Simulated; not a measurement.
# PdS2 monolayer (2H): energy less the reference against strain, fitted and tested on a withheld row

System: PdS2 monolayer (2H), 1 Pd and 2 S in the cell. From the study “PdS2 monolayer (2H): modes against biaxial strain in the plane of the sheet”.

Method: DFT PBE, scalar-relativistic, plane waves, PAW; PAW set soft_1. Settings shared by all rows: cutoff 420 eV. The starting cell was built on a prototype and not taken from a measurement. Only the zone centre was solved, so an instability at another wavevector cannot show here.

Energies are extrapolated to zero smearing, and E0 is that at rest; imaginary frequencies occur in the series; the cell is clamped and the atoms are relaxed; all runs use 12×12×1 k points and Methfessel-Paxton smearing of 0.2 eV.

Computed values, one withheld:

```tsv
strain (%)	energy less the reference (meV/atom)
-3	20.04
-2	8.79
-1	2.17
0	0.00
1	2.03
2	7.99
3	?
4	30.47
5	46.40
```

What energy less the reference should the row at strain = 3 % hold? Fit a suitable law to the other rows.

**Law.** Counted from rest, the energy starts with the square of the strain, and a cubic term holds the first anharmonic part. In symbols, E = c2 x² + c3 x³, x in %, with energy less the reference in meV/atom.

**Fit.** Least squares on 7 rows gives c2 = 2.0899 and c3 = -0.046677.

```tsv
strain (%)	computed	fit	computed − fit
-3	20.04	20.069	-0.029
-2	8.79	8.733	0.057
-1	2.17	2.137	0.033
1	2.03	2.043	-0.013
2	7.99	7.986	0.004
4	30.47	30.451	0.019
5	46.40	46.413	-0.013
```

The cubic term is negative, so stretching costs less than compression of the same size.

**Prediction.** At strain = 3 % the law predicts 17.549 meV/atom. The computed value is 17.57 meV/atom, 0.021 above the prediction. The row lies between fitted rows, so this is an interpolation. The miss is smaller than the rms residual of the fit, 0.029.

Wall times in the study that this comes from, which may hold more runs than are used here (PBE, PdS2, 3 atoms, cutoff 420 eV), all on 4 threads of Arm Neoverse V1, shared host:

| run | k-mesh | runs | wall time |
| --- | --- | --- | --- |
| cell relaxation | 6×6×1 | 1 | 20 s |
| cell relaxation | 12×12×1 | 2 | 15 to 19 s each |
| DFPT phonons | 12×12×1 | 9 | 58 to 66 s each |
| relaxation of atoms | 12×12×1 | 8 | 16 to 20 s each |

[Logs are printed without paths, hosts, clocks, repeated set-up lines and the standing remarks that a program may print on its own settings, such as how far it seeks lower states.]

[Hosts, paths, dates, database ids (printed as entryN), source tags and the programs' standing remarks are cut or masked in the printed files.]
